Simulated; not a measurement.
## What other settings do to the phonons of LuTlTeSe (built on the sites of a database entry of LuTlSe2)

Wanted: the effect of changed and faulty phonon settings on LuTlTeSe (built on the sites of a database entry of LuTlSe2).

Calculated with an electronic-structure code; DFT PBEsol, scalar-relativistic, plane waves, PAW.

Most raw output is cut from this account.

The structure was built from a prototype and need not be the compound's stable phase.

In doubt: the program warns that the response may not be converged on this k-mesh (step 2), which bears on the force constants and all frequencies.

## 1. Set-up

The structure is trigonal, space group R3m (No. 160). The conventional cell has a = 4.161 Å, b = 4.161 Å, c = 23.486 Å, α = 90.00°, β = 90.00°, γ = 120.00°. Lu has 3 Se at 2.81 Å and 3 Te at 3.00 Å nearest. Tl has 3 Se at 3.31 Å and 3 Te at 3.33 Å nearest. Nearest to Te lie 3 Lu at 3.00 Å and 3 Tl at 3.33 Å. Se has 3 Lu at 2.81 Å and 3 Tl at 3.31 Å nearest. Farther neighbours and most contacts between anions are not listed.

## 2. Linear response at the zone centre

The cell comes from relaxations at this level that are not shown. The zone centre comes first: it holds the modes that light can see, as far as symmetry allows. The response to a homogeneous field gives the Born charges and the dielectric tensor.

Contents of input.yaml:

```yaml
crystal:
  lattice:
    - [2.0805078255, 1.2011800966, 7.8288280911]
    - [-2.0805078255, 1.2011800966, 7.8288280911]
    - [0.0, -2.4023651627, 7.8288273286]
  atoms:
    - { symbol: Lu, position: [-0.005803019, -0.005803019, -0.005803019] }
    - { symbol: Tl, position: [0.5023750132, 0.5023750132, 0.5023750132] }
    - { symbol: Te, position: [0.7376584916, 0.7376584916, 0.7376584916] }
    - { symbol: Se, position: [0.2657695142, 0.2657695142, 0.2657695142] }
kpoints:
  mp_grid: { grid: [6, 6, 6] }
hamiltonian:
  xc: pbesol
scf:
  occupations: { method: fixed }
output:
  eigenvalues: true
phonons:
  method: dfpt
  dielectric: true
  rigid_motions: translations
```

On the command line:

```console
$ dft run input.yaml --threads 8 --pin off --max-ram 14336MiB --backend cpu --events-out ev --progress --plain --runs-dir out
```

Elapsed: 2.5 min, on 8 threads of Arm Neoverse V2, shared host; peak memory 2.4 GiB; 19 min of CPU time.

Numbers from this step:

* gap on the k-mesh: 0.6098 eV
* volume per atom: 29.35 Å³
* sum-rule residual before enforcement: 1.80e-4 eV/Å²
* miss of the charge sum rule: 0.007685 e
* estimated error of the dielectric tensor: 0.04797
* estimated error of the Born charges: 0.03254 e
* point group: 3m
* highest optical mode at the zone centre (no LO-TO term): 150.7 cm⁻¹
* lowest optical zone-centre mode: 43.66 cm⁻¹
* mean high-frequency dielectric constant: 10.03
* largest Born charge (third of the trace): 3.755 e
* mean static dielectric constant: 23.28
* top of the zone-centre spectrum with the field: 173.5 cm⁻¹

Without the LO-TO term. Patterns of degenerate modes are one choice out of their space. The modes at Γ (shares of kinetic energy by element, %):

```tsv
mode	frequency (cm⁻¹)	symmetry	Lu %	Tl %	Te %	Se %
1	0.0	acoustic	30	35	22	13
2	0.0	acoustic	30	35	22	13
3	0.0	acoustic	30	35	22	13
4	43.7	E	22	64	7	6
5	43.7	E	22	64	7	6
6	65.2	A1	8	63	16	14
7	99.1	E	27	1	70	3
8	99.1	E	27	1	70	3
9	126.7	E	21	0	1	77
10	126.7	E	21	0	1	77
11	138.0	A1	10	0	60	30
12	150.7	A1	53	2	3	43
```

Displacements in mode 5 (43.7 cm⁻¹), the largest set to 1:
```
Lu1 -0.63  0.12  0.00
Tl2  1.00 -0.19  0.00
Te3 -0.43  0.08  0.00
Se4 -0.50  0.10  0.00
```

Displacements in mode 11 (138.0 cm⁻¹), the largest set to 1:
```
Lu1  0.00  0.00 -0.35
Tl2  0.00  0.00  0.02
Te3  0.00  0.00  1.00
Se4  0.00  0.00 -0.90
```

Before it was imposed, the acoustic sum rule was missed by 1.8e-4 eV/Å² and the charge sum rule by 0.0077 e. Small misses are needed for a sound result but don't prove that mesh and cutoff are converged. The lowest optical mode is real, 43.7 cm⁻¹.

The log warns of the k mesh: “the force constants stand on the 6×6×6 k-mesh, whose period is 10.04 times the interband length at k = (-0.5000, -0.5000, -0.5000), direct gap 1.517 eV, under 14: take them and everything formed from them as unconverged”.

## 3. Phonons on a q mesh

Stability and thermal properties need the whole zone. Linear response on a 2×2×2 q mesh gives force constants as far as a supercell of that size would, and the tensors from the zone-centre run are typed in so that the long-range dipole term is interpolated apart.

input.yaml, the sections that differ from step 2:

```yaml
phonons:
  method: dfpt
  qmesh: [2, 2, 2]
  temperatures: { t_max: 1000, t_step: 50 }
  qpath:
    path:
      - [[0.0, 0.0, 0.0], [-0.5, -0.5, -0.5], [-0.5, -0.18236063, -0.81763937]]
      - [[-0.18236063, 0.18236063, -0.5], [0.0, 0.0, -0.5], [0.0, 0.0, 0.0], [0.0, 0.34118032, -0.34118032]]
      - [[-0.34118032, 0.0, -0.65881968], [-0.5, 0.0, -0.5], [0.0, 0.0, 0.0]]
    npoints: 10
  non_analytic_term:
    high_frequency_dielectric_tensor: [[9.8314, 0.0, 0.0], [0.0, 9.8314, 0.0], [0.0, 0.0, 10.4338]]
    born_effective_charges:
      - { species: Lu, tensor: [[4.3396, 0.0, 0.0], [0.0, 4.3396, 0.0], [0.0, 0.0, 2.5846]] }
      - { species: Tl, tensor: [[1.7271, 0.0, 0.0], [0.0, 1.7271, 0.0], [0.0, 0.0, 3.3483]] }
      - { species: Te, tensor: [[-2.865, 0.0, 0.0], [0.0, -2.865, 0.0], [0.0, 0.0, -2.8374]] }
      - { species: Se, tensor: [[-3.2018, 0.0, 0.0], [0.0, -3.2018, 0.0], [0.0, 0.0, -3.0955]] }
    source: "zone-centre run at this cell"
# crystal, kpoints, hamiltonian, scf, output: as in step 2
```

The job ended after 5.7 min (8 threads; peak memory 2.3 GiB; 44 min of CPU time).

Numbers from this step:

- sum-rule residual before enforcement: 1.30e-4 eV/Å²
- lowest frequency on the path: 0 cm⁻¹
- highest frequency on the path or at a solved wavevector: 173.5 cm⁻¹
- mean frequency: 89.2 cm⁻¹
- Debye temperature (second moment): 182 K
- logarithmic mean frequency: 78.6 cm⁻¹
- lowest mode on the q mesh (acoustic modes at Γ apart): 30.89 cm⁻¹
- zero-point energy per atom: 16.58 meV
- heat capacity at 300 K: 24.49 J/(mol atoms K)
- vibrational entropy at 300 K: 49.52 J/(mol atoms K)

Frequencies (cm⁻¹) solved at each irreducible wavevector; negative means imaginary. Frequencies by wavevector, by row:

```tsv
q in reciprocal lattice units	star	mode 1	mode 2	mode 3	mode 4	mode 10	mode 11	mode 12
0 0 0	1	0	0	0	43.7	126.7	138	150.7
0 0 -0.5	3	36.9	37.8	50.2	60.1	126.1	146.2	149.3
0 -0.5 -0.5	3	32.7	33	41.7	61.3	125.6	136.1	145.7
-0.5 -0.5 -0.5	1	30.9	30.9	37.2	37.2	127.3	141.7	173.1
```

Symmetry leaves 4 wavevectors to solve. The lowest mode among them, the acoustic zeros apart, lies at q = (-0.5, -0.5, -0.5) and is real, 30.9 cm⁻¹.

## 4. Test: Anderson mixing at beta 1.5

The change under test: Anderson mixing at beta 1.5. Strong mixing can keep the SCF from settling. Against the base run the input also has no typed dielectric and Born tensors, no q mesh and a cap on SCF iterations.

input.yaml, the sections that differ from step 3:

```yaml
scf:
  occupations: { method: fixed }
  max_iter: 50
  mixing: { algorithm: anderson, beta: 1.5, ndim: 1, preconditioner: none }
phonons:
  method: dfpt
# crystal, kpoints, hamiltonian, output: as in step 3
```

Run time: 0.02 s. Hardware: 8 threads; peak memory 0.031 GiB.

The program refused the input before any cycle.

The program's message: “Error: invalid value for `scf.mixing.beta`: must be finite and in (0, 1]; got 1.5”

The fault put into the input: mixing far too strong.

## 5. Test: a typed displacement of 0.03 Å

The change under test: a typed displacement of 0.03 Å. A short step drowns in force noise and a long one picks up anharmonic terms. Against the base run the input also has finite displacements, to which this key belongs, in place of linear response, in the unit cell and no typed dielectric and Born tensors.

Changes to input.yaml since step 4:

```diff
@@ -16,4 +16,2 @@
   occupations: { method: fixed }
-  max_iter: 50
-  mixing: { algorithm: anderson, beta: 1.5, ndim: 1, preconditioner: none }
 output:
@@ -21,2 +19,4 @@
 phonons:
-  method: dfpt
+  method: fd
+  supercell: [1, 1, 1]
+  amplitude: 0.03
```

Elapsed: 33 s, on 8 threads; peak memory 0.86 GiB; 4.1 min of CPU time.

Numbers from this step:

```
sum-rule residual before enforcement                    : 0.001817 eV/Å²
highest optical mode at the zone centre (no LO-TO term) : 150.9 cm⁻¹
lowest optical zone-centre mode                         : 43.73 cm⁻¹
```

Without the LO-TO term. Patterns of degenerate modes are one choice out of their space. Modes at Γ, with each element's share of the kinetic energy:

```tsv
mode	frequency (cm⁻¹)	symmetry	Lu %	Tl %	Te %	Se %
1	0.0	acoustic	30	35	22	13
2	0.0	acoustic	30	35	22	13
3	0.0	acoustic	30	35	22	13
4	43.7	E	22	64	7	6
5	43.7	E	22	64	7	6
6	65.3	A1	8	63	16	14
7	99.3	E	27	1	70	3
8	99.3	E	27	1	70	3
9	126.9	E	21	0	1	77
10	126.9	E	21	0	1	77
11	138.1	A1	10	0	60	30
12	150.9	A1	53	2	3	43
```

With finite displacements and a typed displacement of 0.03 Å in place of linear response, the modes at Γ move by up to 0.2 cm⁻¹.

## 6. Outcome

```json
{"highest optical mode at the zone centre (no LO-TO term), base": "151 cm⁻¹", "lowest optical zone-centre mode, base": "43.7 cm⁻¹", "highest optical mode at the zone centre (no LO-TO term), a typed displacement of 0.03 Å": "151 cm⁻¹", "lowest optical zone-centre mode, a typed displacement of 0.03 Å": "43.7 cm⁻¹"}
```

What this shows: With Anderson mixing at beta 1.5 the run was refused at the start: mixing far too strong. With finite displacements and a typed displacement of 0.03 Å in place of linear response, the modes at Γ move by up to 0.2 cm⁻¹. With the field response the log warns that the k mesh is coarse for the force constants too, so the frequencies may not be converged. The q mesh stands for a supercell only 8.3 Å across, so branches between the solved wavevectors are rough. The program warns that the interpolation holds no quadrupole term, so branches close to Γ can be off in this crystal. Spin-orbit coupling is left out, which can matter for the heavy elements here. The starting cell was built on a prototype and not taken from a measurement, so the phase need not exist. These are harmonic frequencies at zero temperature: anharmonic shifts, linewidths and thermal expansion are left out.

[Logs are printed without paths, hosts, clocks, repeated set-up lines and the standing remarks that a program may print on its own settings, such as how far it seeks lower states.]

[Hosts, paths, dates, database ids (printed as entryN), source tags and the programs' standing remarks are cut or masked in the printed files.]
